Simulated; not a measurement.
# BaH2 (model cell, started as rutile), mode at Γ of 187.3i cm⁻¹, pattern of space group no. 6: energy from the parent against largest atomic shift, fitted and tested on a withheld row

System: BaH2 (model cell, started as rutile), mode at Γ of 187.3i cm⁻¹, pattern of space group no. 6, 2 Ba and 4 H in the cell. Cell as run: a = 5.768, b = 5.768, c = 4.349 Å, angles 90.0, 90.0, 90.0°, 6 atoms. From the study “BaH2 (model cell, started as rutile): a soft mode frozen in”.

Method: DFT PBEsol, scalar-relativistic, plane waves, PAW. Settings shared by all rows: cutoff 420 eV, 4×4×6 k-mesh. Each path keeps the symmetry of its pattern, so a lower phase may lie along a pattern not tried. The volume moved by more than a tenth on the k mesh of the start, so the energy gain is rough. Spin-orbit coupling is left out, which can matter for the heavy elements here. The starting cell was built on a prototype and not taken from a measurement, so the phase need not exist.

Computed values, one withheld:

```tsv
largest atomic shift (Å)	energy from the parent (meV/atom)
0	0.000
0.04	-0.054
0.08	?
0.14	-0.624
0.22	-1.379
0.32	-2.333
0.45	-2.751
0.6	-0.602
```

Fit the rows given and predict the energy from the parent at largest atomic shift = 0.08 Å.

**Law.** Measured from the parent, where it is zero, the energy is expanded in even powers of the amplitude, as for a mode whose two signs are alike. In symbols, E = c2 u² + c4 u⁴ + c6 u⁶, with energy from the parent in meV/atom.

**Fit.** Least squares on 6 rows gives c2 = -33.7097, c4 = 112.859 and c6 = -66.2993.

```tsv
largest atomic shift (Å)	computed	fit	computed − fit
0.04	-0.054	-0.0536	-0.0004
0.14	-0.624	-0.6179	-0.0061
0.22	-1.379	-1.3747	-0.0043
0.32	-2.333	-2.3396	0.0066
0.45	-2.751	-2.7488	-0.0022
0.6	-0.602	-0.6022	0.0002
```

The quadratic term is negative, so the parent is unstable along this mode; the fit's minimum lies at u = 0.421 Å, 2.8 meV/atom down.

**Prediction.** At largest atomic shift = 0.08 Å the law predicts -0.2111 meV/atom. The computed value is -0.214 meV/atom, 0.0029 below the prediction. The row lies between fitted rows, so this is an interpolation. The miss is smaller than the rms residual of the fit, 0.0042.

Wall times in the study that this comes from, which may hold more runs than are used here (PBEsol, BaH2, 6 atoms, cutoff 420 eV), all on 8 threads of Arm Neoverse V2, shared host:

| run | k-mesh | q-mesh | runs | wall time |
| --- | --- | --- | --- | --- |
| SCF | 4×4×4 | – | 1 | 1.1 s |
| cell relaxation | 4×4×6 | – | 5 | 1.4 to 26 s each |
| DFPT phonons and Raman tensors | 4×4×6 | 1×1×2 | 1 | 64 s |
| SCF | 4×4×6 | – | 27 | 0.63 to 1.4 s each |
| DFPT phonons and Raman tensors | 4×4×6 | – | 2 | 70 to 98 s each |

[Logs are printed without paths, hosts, clocks, repeated set-up lines and the standing remarks that a program may print on its own settings, such as how far it seeks lower states.]

[Hosts, paths, dates, database ids (printed as entryN), source tags and the programs' standing remarks are cut or masked in the printed files.]
